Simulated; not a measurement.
# 1T-CrSe2 monolayer in a perpendicular field, part 2 of 4

What dipole does a perpendicular field induce in the 1T-CrSe2 monolayer? A positive field points along +c.

Plane-wave DFT, PBE+U-D3(BJ), built-in PAW (set soft_1); PAW set soft_1 (the session's first sound run).

So far. Step 2 (Relaxation): The lattice constant a goes from 3.210 to 3.430 Å.

## (3) Atoms held, field 0

A sawtooth potential applies the field, turning back in the middle of the vacuum. With the dipole correction the typed value is the field outside the slab. The induced dipole is small, so the SCF threshold is tight.

The cell differs from the one that the last finished run ended in (c 37.569 → 21.158 Å).

The input, input.yaml:

```yaml
crystal:
  lattice:
    - [3.4299980338, 0.0, 0.0]
    - [-1.7149990169, 2.9704654322, 0.0]
    - [0.0, 0.0, 21.1581974096]
  atoms:
    - { symbol: Se, position: [0.6666666667, 0.3333333333, 0.4253670493], spin: -0.26 }
    - { symbol: Cr, position: [0.0, 0.0, 0.5], spin: 2.99 }
    - { symbol: Se, position: [0.3333333333, 0.6666666667, 0.5746329507], spin: -0.26 }
magnetization:
  spin_polarized: true
kpoints:
  mp_grid: { grid: [18, 18, 1] }
  band_path:
    path: [[0, 0, 0], [0.5, 0, 0], [0.33333333, 0.33333333, 0], [0, 0, 0]]
    npoints: 16
hamiltonian:
  xc: pbe
  dispersion: d3bj
  hubbard: { sites: [{ species: Cr, l: d, u_eff: 3.0 }] }
  pseudopotentials: { kind: paw, paw: { folder: soft_1 } }
scf:
  occupations: { method: fermi_dirac, width: 0.02585 }
  convergence: { dr2_threshold: 1.0e-10 }
efield:
  axis: 3
  dipole_correction: true
  ramp_position: 0.97
  ramp_width: 0.06
  amplitude: 0
output:
  dos: { projected: true, e_range: [-6, 5] }
  bader: true
  write_potential: true
  write_density: true
  volumetric_format: npy
  elf: true
```

Started as:

```console
$ dft run input.yaml --threads 4 --pin off --max-ram 6144MiB --backend cpu --events-out ev --progress --plain --runs-dir out
```

Numbers of over 12 decimals in the logs are rounded to 6 here.

The program printed:

```text
[...]
Crystal: 3 atoms, lattice volume = 215.574 Å³
Basis set: ecut = 420 eV, 4187 PW (Γ)
Bands: 30, of which v1, the nominal top of the filled ones, is band 23 counted from 1 (22 counted from 0)
Symmetry: 6 space group operations
k-points: 37 of 324 (time reversal used)
[...]
Starting moments: Σ|m| = 3.51 μB on 3 of 3 sites
[...]
SCF iter   1: F=—  HF=-14317.344596 eV  |F-HF|=—  |Δ(HF+E_count)|=         —  Δρ=6.32e-2 (↑6.32e-2 ↓2.50e-2)  dr2=1.84e1  dr2_m=1.48e0  M=2.000 μB ∫|m|=2.827 μB  β_m=0.30  ethr=3.10e-3  p=0.000 e·Å  D=1.29e-14 V/Å  ΔV_dip=-0.00 eV  dr2_dipole=5.95e-8  V_vac-E_F(+/−)=5.22/5.22 eV  ⟨swp⟩=9.6  Hψ=11202  notcnv=0
efield: sawtooth ramp at fractional position 0.9700 (set: `efield.ramp_position`, or a place that a band, a saddle search or an elastic batch's reference lends), width 0.0600; the density the first Hamiltonian is built on has a dipole p = 0.000 e·Å; the dipole correction subtracts the counter field D = 1.29e-14 V/Å, which shifts the + side's vacuum level by -0.00 eV against the − side's; the planar-averaged density in the ramp window peaks in size at 7.2e-6 e/Å³
[...]
SCF iter   2: F=—  HF=-14315.923035 eV  |F-HF|=—  |Δ(HF+E_count)|=    1.42e0  Δρ=2.65e-2 (↑2.65e-2 ↓1.40e-2)  dr2=2.41e0  dr2_m=4.60e-1  M=2.599 μB ∫|m|=4.045 μB  β_m=1.00  ethr=3.10e-3  p=0.000 e·Å  D=4.35e-8 V/Å  ΔV_dip=-0.00 eV  dr2_dipole=5.26e-9  V_vac-E_F(+/−)=6.70/6.70 eV  ⟨swp⟩=3.6  Hψ=5441  notcnv=0  defer=147  κ⁻¹=1.0e0(r=1)
[...]
SCF iter   8: F=—  HF=-14316.122147 eV  |F-HF|=—  |Δ(HF+E_count)|=   1.16e-2  Δρ=3.00e-4 (↑3.00e-4 ↓2.38e-4)  dr2=1.33e-3  dr2_m=1.77e-5  M=2.510 μB ∫|m|=4.187 μB  β_m=1.20  ethr=7.54e-7  p=-0.002 e·Å  D=-1.61e-3 V/Å  ΔV_dip=0.03 eV  dr2_dipole=2.83e-4  V_vac-E_F(+/−)=5.97/5.94 eV  ⟨swp⟩=2.0  Hψ=3596  notcnv=0  defer=160  κ⁻¹=1.0e0(r=1)
density mixer auto → broyden: no gap read (density of states about μ 0.98 of a free-electron gas's, 14 screened modes)
SCF iter   9: F=—  HF=-14316.128770 eV  |F-HF|=—  |Δ(HF+E_count)|=   6.62e-3  Δρ=4.72e-4 (↑4.72e-4 ↓3.20e-4)  dr2=9.28e-3  dr2_m=6.73e-5  M=2.514 μB ∫|m|=4.171 μB  β_m=1.20  ethr=7.54e-7  p=0.005 e·Å  D=4.59e-3 V/Å  ΔV_dip=-0.10 eV  dr2_dipole=2.31e-3  V_vac-E_F(+/−)=5.91/6.00 eV  ⟨swp⟩=2.7  Hψ=3503  notcnv=0  defer=160  κ⁻¹=4.2e-2(r=2)
[...]
SCF iter  22: F=-14316.136534 eV  HF=-14316.136534 eV  |F-HF|=2.00e-11  |Δ(HF+E_count)|=  2.73e-11  Δρ=1.52e-8 (↑1.52e-8 ↓1.08e-8)  dr2=8.97e-13  dr2_m=8.10e-14  M=2.543 μB ∫|m|=4.092 μB  ethr=1.00e-12  p=0.000 e·Å  D=1.29e-8 V/Å  ΔV_dip=-0.00 eV  dr2_dipole=7.64e-15  V_vac-E_F(+/−)=6.00/6.00 eV  ⟨swp⟩=2.0  Hψ=4198  notcnv=0
[...]
SCF 1 converged in 22 iterations: F = -14316.136534 eV  dr2 = 8.97e-13
[...]
this state was not tested for a lower state beside it, because the mixer in use, unlike msr1, does not test its closes by its own steps (another_mixer; see scf.mixing.algorithm and scf.lower_state_search)
NSCF: frozen V_eff on 49 k-points
efield: sawtooth ramp at fractional position 0.9700 (kept from the solve that this one continues, or follows in the run), width 0.0600; the density the first Hamiltonian is built on has a dipole p = 0.000 e·Å; the dipole correction subtracts the counter field D = 1.29e-8 V/Å, which shifts the + side's vacuum level by -0.00 eV against the − side's; the planar-averaged density in the ramp window peaks in size at 8.1e-6 e/Å³
SCF converged after 22 iterations
Magnetization: 2.5432 μB (24.2716 up, 21.7284 down)
Absolute magnetization: 4.0764 μB (∫|ρ↑−ρ↓|, with the PAW one-centre terms)
[...]
Per-site moments (μB) at R_I (Å): [(-0.267202, 1.044789), (2.987829, 1.044789), (-0.267202, 1.044789)]
Free energy (F): -14316.136534 eV
[...]
Internal energy: -14316.133389 eV  (E = F + TS)
E sigma→0 (E₀):  -14316.134962 eV
Entropy (-TS):   -0.003144 eV (-1.048 meV/atom)
Fermi energy:    -1.679107 eV
Dipole field:    D = -0.000000 V/Å  (p = -0.000000 e·Å, saw-weighted, corrected)
Work function:   Φ+ = 5.9983 eV   Φ− = 5.9983 eV
Levels:          The Fermi level and band energies are counted from a zero that moves with the ramp; work functions are not
[...]
--- Band table (eV; the first three rows and the last of 74) ---
  k-point 0 ↑: bands = [... 19 lower, -3.2098, -3.2098, -3.0703, -2.6011, -0.1441, -0.1441, 1.5593, 1.5593, ... 3 higher]
  k-point 1 ↑: bands = [... 19 lower, -3.3069, -3.2412, -3.0919, -2.4795, -0.3445, -0.1723, 1.3238, 1.5191, ... 3 higher]
  k-point 2 ↑: bands = [... 19 lower, -3.5079, -3.3289, -3.1566, -2.2579, -0.8092, -0.2639, 0.8077, 1.4206, ... 3 higher]
  k-point 36 ↓: bands = [... 19 lower, -4.1886, -3.1031, -3.1031, 2.3780, 2.3780, 2.5183, 2.5245, 2.5245, ... 3 higher]
Occupation matrices written to <dir>
--- Bader charges: 3 sites ---
  site symbol  charge [e]  shift [e]    m [muB]
     0     Se     -0.5471     0.0025    -0.3225
     1     Cr      1.0942     0.0049     3.1882
     2     Se     -0.5471     0.0025    -0.3225
  estimated error of the sums over rays = 5.0e-4 e
```

The job ended after 33 s (4 threads of Arm Neoverse V1, shared host; peak memory 0.89 GiB).

The column dr2 measures how far the density is from self-consistency, as an energy; F and HF (Harris–Foulkes) agree once it is small.

Numbers from this step:

| Property | Result |
| --- | --- |
| energy at zero smearing | -14316.1350 eV |
| total moment | 2.543 μB |
| site moments | -0.2672, 2.988, -0.2672 μB |
| work function, upper face | 5.998 eV |
| dipole along the normal | -1.19e-7 e·Å |

Running mean over a fixed 2.8 Å (it still follows the layers) of the planar mean; the ramp of the sawtooth is left out. Electron's electrostatic potential energy less the Fermi level against z:

```csv
z (Å),electron's electrostatic potential energy less the Fermi level (eV)
3.0,6.00
3.5,6.00
4.0,6.00
4.5,6.00
5.0,6.00
5.5,5.99
6.0,5.95
6.5,5.77
7.0,5.02
7.5,3.64
8.0,2.15
8.5,0.436
9.0,-1.57
9.5,-3.51
10.0,-4.36
10.5,-4.62
11.0,-4.46
11.5,-3.92
12.0,-2.24
12.5,-0.154
13.0,1.62
13.5,3.19
14.0,4.60
14.5,5.63
15.0,5.92
15.5,5.98
16.0,5.99
16.5,6.00
17.0,6.00
17.5,6.00
18.0,6.00
```

The density of states has structure finer than the step of the table below, so its rows give means over 0.25 eV, whole bins alone (the curve runs from -6 to 1.99 eV). Peaks (eV: height): total -3.240: 10.2, -2.440: 14.5, -2.200: 5.76, -1.670: 6.67, -1.120: 5.33, -0.820: 7.29, -0.540: 6.40; up -3.240: 8.87, -2.440: 14.0, -2.200: 4.10, -1.670: 4.59, -1.120: 3.13, -0.820: 5.08, -0.430: 3.55; down -3.410: 2.10, -3.160: 2.13, -2.280: 2.45, -1.450: 2.13, -1.040: 2.70, -0.600: 2.66, -0.540: 4.61.

Density of states against energy, zero at the Fermi level; means over each step; values in states/eV a cell:

| energy (eV) | total | up | down |
| --- | --- | --- | --- |
| -5.50 | 0 | 0 | 0 |
| -5.25 | 0.107 | 0.107 | 0 |
| -5.00 | 0.481 | 0.481 | 0 |
| -4.75 | 0.660 | 0.660 | 0 |
| -4.50 | 1.11 | 0.893 | 0.220 |
| -4.25 | 1.43 | 0.942 | 0.485 |
| -4.00 | 2.12 | 1.53 | 0.583 |
| -3.75 | 3.24 | 1.69 | 1.55 |
| -3.50 | 3.18 | 1.46 | 1.72 |
| -3.25 | 4.01 | 2.38 | 1.63 |
| -3.00 | 1.06 | 0.461 | 0.600 |
| -2.75 | 0.791 | 0.411 | 0.380 |
| -2.50 | 3.36 | 2.92 | 0.439 |
| -2.25 | 4.39 | 2.73 | 1.66 |
| -2.00 | 3.71 | 2.44 | 1.26 |
| -1.75 | 4.22 | 2.73 | 1.48 |
| -1.50 | 4.19 | 2.28 | 1.91 |
| -1.25 | 3.95 | 1.71 | 2.23 |
| -1.00 | 3.31 | 1.02 | 2.29 |
| -0.75 | 4.19 | 2.08 | 2.11 |
| -0.50 | 3.75 | 2.13 | 1.61 |
| -0.25 | 1.96 | 1.48 | 0.483 |
| 0.00 | 1.31 | 0.944 | 0.364 |
| 0.25 | 1.01 | 0.715 | 0.294 |
| 0.50 | 0.801 | 0.561 | 0.240 |
| 0.75 | 0.620 | 0.420 | 0.199 |
| 1.00 | 0.506 | 0.339 | 0.167 |
| 1.25 | 0.312 | 0.302 | 0.00978 |
| 1.50 | 0.241 | 0.241 | 0 |
| 1.75 | 1.01 | 1.01 | 0 |

Projected DOS per atom over height of the atomic layer and energy from the Fermi level. Layers: Se Cr Se from below.

Ten even steps from '_' (0.00 states/eV) to '@' (1.78 states/eV), each cell a mean:
```
..--..
______
..__..
..__..
::__::
::..::
++--++
%%++%%
**##**
##%%##
**@@**
**@@**
--**--
......
**%%**
##==##
--==--
::::::
......
______
______
______
```
Columns: height of the atomic layer (Å) from 9 to 12.2; rows upwards: energy from the Fermi level (eV) from -5.96 to 1.96.

Projected DOS per atom, spin up over height of the atomic layer and energy from the Fermi level. Layers: Se Cr Se from below.

Ten even steps from '_' (0.00 states/eV) to '@' (1.59 states/eV), each cell a mean:
```
::--::
______
______
..__..
..__..
::..::
==--==
--==--
..++..
::##::
--@@--
--@@--
::##::
__..__
::##::
--==--
::==::
..::..
......
______
______
______
```
Columns: height of the atomic layer (Å) from 9 to 12.2; rows upwards: energy from the Fermi level (eV) from -5.96 to 1.96.

Projected DOS per atom, spin down over height of the atomic layer and energy from the Fermi level. Layers: Se Cr Se from below.

Values in states/eV, 22 rows by 3 columns, each cell a mean:
```
0.00 0.00 0.00
0.00 0.00 0.00
0.05 0.00 0.05
0.09 0.02 0.09
0.12 0.03 0.12
0.16 0.04 0.16
0.34 0.07 0.34
0.89 0.35 0.89
0.91 0.41 0.91
0.87 0.34 0.87
0.57 0.21 0.57
0.67 0.20 0.67
0.20 0.06 0.20
0.21 0.06 0.21
0.72 0.19 0.72
0.73 0.17 0.73
0.29 0.11 0.29
0.16 0.08 0.16
0.00 0.00 0.00
0.00 0.00 0.00
0.00 0.00 0.00
0.00 0.00 0.00
```
Columns: height of the atomic layer (Å) from 9 to 12.2; rows upwards: energy from the Fermi level (eV) from -5.96 to 1.96.

Deep bands are left out, so band numbers here count from the lowest band kept and differ from the log's. Electronic bands along the path, in eV, zero at the Fermi level; # counts the bands kept:

```
  point  up #6  up #7  up #8  up #9  down #3  down #4  down #5  down #6
      Γ  -1.39  -0.92   1.53   1.53    -0.57    -0.57     1.17     1.17
halfway  -1.70  -0.59  -0.18   0.87    -1.95    -0.78    -0.74     0.13
      M  -1.38  -1.25  -0.88  -0.25    -1.62    -1.48    -1.05    -0.48
halfway  -1.85  -1.10  -0.76  -0.49    -1.89    -1.69    -1.48    -1.41
      K  -2.13  -1.34  -0.62  -0.62    -3.26    -2.51    -1.42    -1.42
halfway  -1.66  -0.74  -0.19   0.34    -2.20    -1.12    -0.89    -0.50
      Γ  -1.39  -0.92   1.53   1.53    -0.57    -0.57     1.17     1.17
```

Spin density in the ca plane at fractional y = 0.000, with atoms of Cr within 0.2 Å of it.

Ten even steps from '0' (0.0 e/Å³) to '9' (4.0 e/Å³), each cell a mean:
```
00000000000000000000000375100000000000000000
00000000000000000000000011000000000000000000
00000000000000000000000000000000000000000000
00000000000000000000000000000000000000000000
00000000000000000000000000000000000000000000
00000000000000000000000000000000000000000000
00000000000000000000000000000000000000000000
00000000000000000000000142000000000000000000
00000000000000000000001497200000000000000000
```
Columns run along c (16.0 Å, from fractional 0.08 to 0.84 of the cell), rows up along a (3.4 Å). Atoms in or near the plane, at fractional coordinates: Cr at (0.50, 0.00).

Valence density in the ca plane at fractional y = 0.000, with atoms of Cr within 0.2 Å of it. It is the smooth field of the valence electrons, not physical close to the nuclei.

Ten steps, logarithmic in the rise over the least value, from '0' (0 e/Å³) to '9' (19 e/Å³), each cell a mean:
```
00000000000000000000113798521000000000000000
00000000000000000001112455211100000000000000
00000000000000000011221122122110000000000000
00000000000000000012221111122211000000000000
00000000000000000012222111122221000000000000
00000000000000000012221111122211000000000000
00000000000000000001112233211110000000000000
00000000000000000000113677411100000000000000
00000000000000000000014899621000000000000000
```
Columns run along c (16.0 Å, from fractional 0.08 to 0.84 of the cell), rows up along a (3.4 Å). Atoms in or near the plane, at fractional coordinates: Cr at (0.50, 0.00).

ELF in the ca plane at fractional y = 0.000, with atoms of Cr within 0.2 Å of it. It is the smooth field of the valence electrons, not physical close to the nuclei.

Ten even steps from '0' (0.00) to '9' (0.89), each cell a mean:
```
00000000000000000001113697411100000000000000
00000000000000000123432354224431000000000000
00000000000000012466764211367765310000000000
00000000000000024788876312577887531000000000
00000000000000125788876422577888631000000000
00000000000000013677775312477776420000000000
00000000000000001245652232245543100000000000
00000000000000000012222476312210000000000000
00000000000000000001113799521100000000000000
```
Columns run along c (16.0 Å, from fractional 0.08 to 0.84 of the cell), rows up along a (3.4 Å). Atoms in or near the plane, at fractional coordinates: Cr at (0.50, 0.00).

The work function of the upper face is 6.00 eV.

## (4) Single point, field 0.03 V/Å

input.yaml: that of step 3 with these lines changed.

```diff
@@ -29,6 +29,4 @@
   ramp_width: 0.06
-  amplitude: 0
+  amplitude: 0.03
 output:
-  dos: { projected: true, e_range: [-6, 5] }
-  bader: true
   write_potential: true
@@ -36,2 +34 @@
   volumetric_format: npy
-  elf: true
```

The program printed:

```text
[...]
Crystal: 3 atoms, lattice volume = 215.574 Å³
Basis set: ecut = 420 eV, 4187 PW (Γ)
Bands: 30, of which v1, the nominal top of the filled ones, is band 23 counted from 1 (22 counted from 0)
Symmetry: 6 space group operations
k-points: 37 of 324 (time reversal used)
[...]
Starting moments: Σ|m| = 3.51 μB on 3 of 3 sites
[...]
k-point 1 ↑: bands = [... 19 lower, -3.3070, -3.2413, -3.0919, -2.4795, -0.3446, -0.1724, 1.3237, 1.5191, ... 3 higher]
  k-point 2 ↑: bands = [... 19 lower, -3.5080, -3.3289, -3.1567, -2.2580, -0.8092, -0.2640, 0.8076, 1.4206, ... 3 higher]
  k-point 36 ↓: bands = [... 19 lower, -4.1886, -3.1060, -3.1002, 2.3766, 2.3793, 2.5183, 2.5239, 2.5251, ... 3 higher]
Occupation matrices written to <dir>
[key lines of the parts left out:]
SCF converged after 21 iterations
Magnetization: 2.5432 μB (24.2716 up, 21.7284 down)
Free energy (F): -14316.136671 eV
Fermi energy:    -1.679146 eV
Dipole field:    D = 0.007666 V/Å  (p = 0.009133 e·Å, saw-weighted, corrected)
```

Run time: 27 s. Hardware: 4 threads; peak memory 0.89 GiB; 1.7 min of CPU time.

The dipole is 0.00913 e·Å.

## (5) Atoms held, field -0.03 V/Å

input.yaml: that of step 4 with these lines changed.

```diff
@@ -29,3 +29,3 @@
   ramp_width: 0.06
-  amplitude: 0.03
+  amplitude: -0.03
 output:
```

The program printed:

```text
[...]
Crystal: 3 atoms, lattice volume = 215.574 Å³
Basis set: ecut = 420 eV, 4187 PW (Γ)
Bands: 30, of which v1, the nominal top of the filled ones, is band 23 counted from 1 (22 counted from 0)
Symmetry: 6 space group operations
k-points: 37 of 324 (time reversal used)
[...]
Starting moments: Σ|m| = 3.51 μB on 3 of 3 sites
[...]
k-point 1 ↑: bands = [... 19 lower, -3.3070, -3.2413, -3.0919, -2.4795, -0.3446, -0.1724, 1.3237, 1.5191, ... 3 higher]
  k-point 2 ↑: bands = [... 19 lower, -3.5080, -3.3289, -3.1567, -2.2580, -0.8092, -0.2640, 0.8076, 1.4206, ... 3 higher]
  k-point 36 ↓: bands = [... 19 lower, -4.1886, -3.1060, -3.1002, 2.3766, 2.3793, 2.5183, 2.5239, 2.5251, ... 3 higher]
Occupation matrices written to <dir>
[key lines of the parts left out:]
SCF converged after 21 iterations
Magnetization: 2.5432 μB (24.2716 up, 21.7284 down)
Free energy (F): -14316.136671 eV
Fermi energy:    -1.679147 eV
Dipole field:    D = -0.007667 V/Å  (p = -0.009134 e·Å, saw-weighted, corrected)
```

It took 27 s on 4 threads; peak memory 0.9 GiB.

The dipole is -0.00913 e·Å.

## (6) Single point, field 0.15 V/Å

input.yaml: that of step 5 with these lines changed.

```diff
@@ -27,5 +27,5 @@
   dipole_correction: true
-  ramp_position: 0.97
-  ramp_width: 0.06
-  amplitude: -0.03
+  ramp_position: 0.948
+  ramp_width: 0.104
+  amplitude: 0.15
 output:
```

The program printed:

```text
[...]
Crystal: 3 atoms, lattice volume = 215.574 Å³
Basis set: ecut = 420 eV, 4187 PW (Γ)
Bands: 30, of which v1, the nominal top of the filled ones, is band 23 counted from 1 (22 counted from 0)
Symmetry: 6 space group operations
k-points: 37 of 324 (time reversal used)
[...]
Starting moments: Σ|m| = 3.51 μB on 3 of 3 sites
[...]
k-point 1 ↑: bands = [... 19 lower, -3.3081, -3.2422, -3.0933, -2.4800, -0.3456, -0.1734, 1.3228, 1.5182, ... 3 higher]
  k-point 2 ↑: bands = [... 19 lower, -3.5090, -3.3299, -3.1578, -2.2587, -0.8102, -0.2650, 0.8066, 1.4197, ... 3 higher]
  k-point 36 ↓: bands = [... 19 lower, -4.1894, -3.1187, -3.0894, 2.3703, 2.3837, 2.5173, 2.5206, 2.5266, ... 3 higher]
Occupation matrices written to <dir>
[key lines of the parts left out:]
SCF converged after 21 iterations
Magnetization: 2.5433 μB (24.2716 up, 21.7284 down)
Free energy (F): -14316.139959 eV
Fermi energy:    -1.680085 eV
Dipole field:    D = 0.038334 V/Å  (p = 0.045669 e·Å, saw-weighted, corrected)
```

It took 27 s on 4 threads; peak memory 0.89 GiB.

The dipole is 0.0457 e·Å.

## (7) Atoms held, field 0.25 V/Å

input.yaml: that of step 6 with these lines changed.

```diff
@@ -29,3 +29,3 @@
   ramp_width: 0.104
-  amplitude: 0.15
+  amplitude: 0.25
 output:
```

The program printed:

```text
[...]
Crystal: 3 atoms, lattice volume = 215.574 Å³
Basis set: ecut = 420 eV, 4187 PW (Γ)
Bands: 30, of which v1, the nominal top of the filled ones, is band 23 counted from 1 (22 counted from 0)
Symmetry: 6 space group operations
k-points: 37 of 324 (time reversal used)
[...]
Starting moments: Σ|m| = 3.51 μB on 3 of 3 sites
[...]
k-point 1 ↑: bands = [... 19 lower, -3.3101, -3.2440, -3.0958, -2.4810, -0.3475, -0.1753, 1.3210, 1.5165, ... 3 higher]
  k-point 2 ↑: bands = [... 19 lower, -3.5110, -3.3317, -3.1599, -2.2602, -0.8121, -0.2668, 0.8048, 1.4180, ... 3 higher]
  k-point 36 ↓: bands = [... 19 lower, -4.1910, -3.1301, -3.0814, 2.3639, 2.3864, 2.5156, 2.5170, 2.5269, ... 3 higher]
Occupation matrices written to <dir>
[key lines of the parts left out:]
SCF converged after 21 iterations
Magnetization: 2.5433 μB (24.2717 up, 21.7283 down)
Free energy (F): -14316.146049 eV
Fermi energy:    -1.681827 eV
Dipole field:    D = 0.063903 V/Å  (p = 0.076130 e·Å, saw-weighted, corrected)
```

Wall time 28 s (4 threads); peak memory 0.89 GiB; 1.8 min of CPU time.

The dipole is 0.0761 e·Å.

## (8) Single point, field -0.25 V/Å

input.yaml: that of step 7 with these lines changed.

```diff
@@ -29,4 +29,6 @@
   ramp_width: 0.104
-  amplitude: 0.25
+  amplitude: -0.25
 output:
+  dos: { projected: true, e_range: [-6, 5] }
+  bader: true
   write_potential: true
@@ -34 +36,2 @@
   volumetric_format: npy
+  elf: true
```

The program printed:

```text
[...]
Crystal: 3 atoms, lattice volume = 215.574 Å³
Basis set: ecut = 420 eV, 4187 PW (Γ)
Bands: 30, of which v1, the nominal top of the filled ones, is band 23 counted from 1 (22 counted from 0)
Symmetry: 6 space group operations
k-points: 37 of 324 (time reversal used)
[...]
Starting moments: Σ|m| = 3.51 μB on 3 of 3 sites
[...]
k-point 36 ↓: bands = [... 19 lower, -4.1910, -3.1301, -3.0814, 2.3639, 2.3864, 2.5156, 2.5170, 2.5269, ... 3 higher]
Occupation matrices written to <dir>
--- Bader charges: 3 sites ---
  site symbol  charge [e]  shift [e]    m [muB]
     0     Se     -0.5338     0.0025    -0.3246
     1     Cr      1.0942     0.0049     3.1883
     2     Se     -0.5604     0.0025    -0.3204
  estimated error of the sums over rays = 5.1e-4 e
[key lines of the parts left out:]
SCF converged after 20 iterations
Magnetization: 2.5433 μB (24.2717 up, 21.7283 down)
Free energy (F): -14316.146049 eV
Fermi energy:    -1.681831 eV
Dipole field:    D = -0.063903 V/Å  (p = -0.076130 e·Å, saw-weighted, corrected)
```

The job ended after 33 s (4 threads; peak memory 0.89 GiB).

The dipole is -0.0761 e·Å.

(Part 2 of 4 ends here.)

[Logs are printed without paths, hosts, clocks, repeated set-up lines and the standing remarks that a program may print on its own settings, such as how far it seeks lower states.]

[Hosts, paths, dates, database ids (printed as entryN), source tags and the programs' standing remarks are cut or masked in the printed files.]

[Maps of the electrostatic potential energy from the program leave out the sawtooth potential of an applied field or a dipole correction, so their vacuum need not be flat; planar profiles and work functions include it.]

[The density of states shown here was stored with 400 of the rows of the run's finer table, so its peaks can read low, often by over a quarter, or be missed, and its means over a window can be off by a tenth or more.]
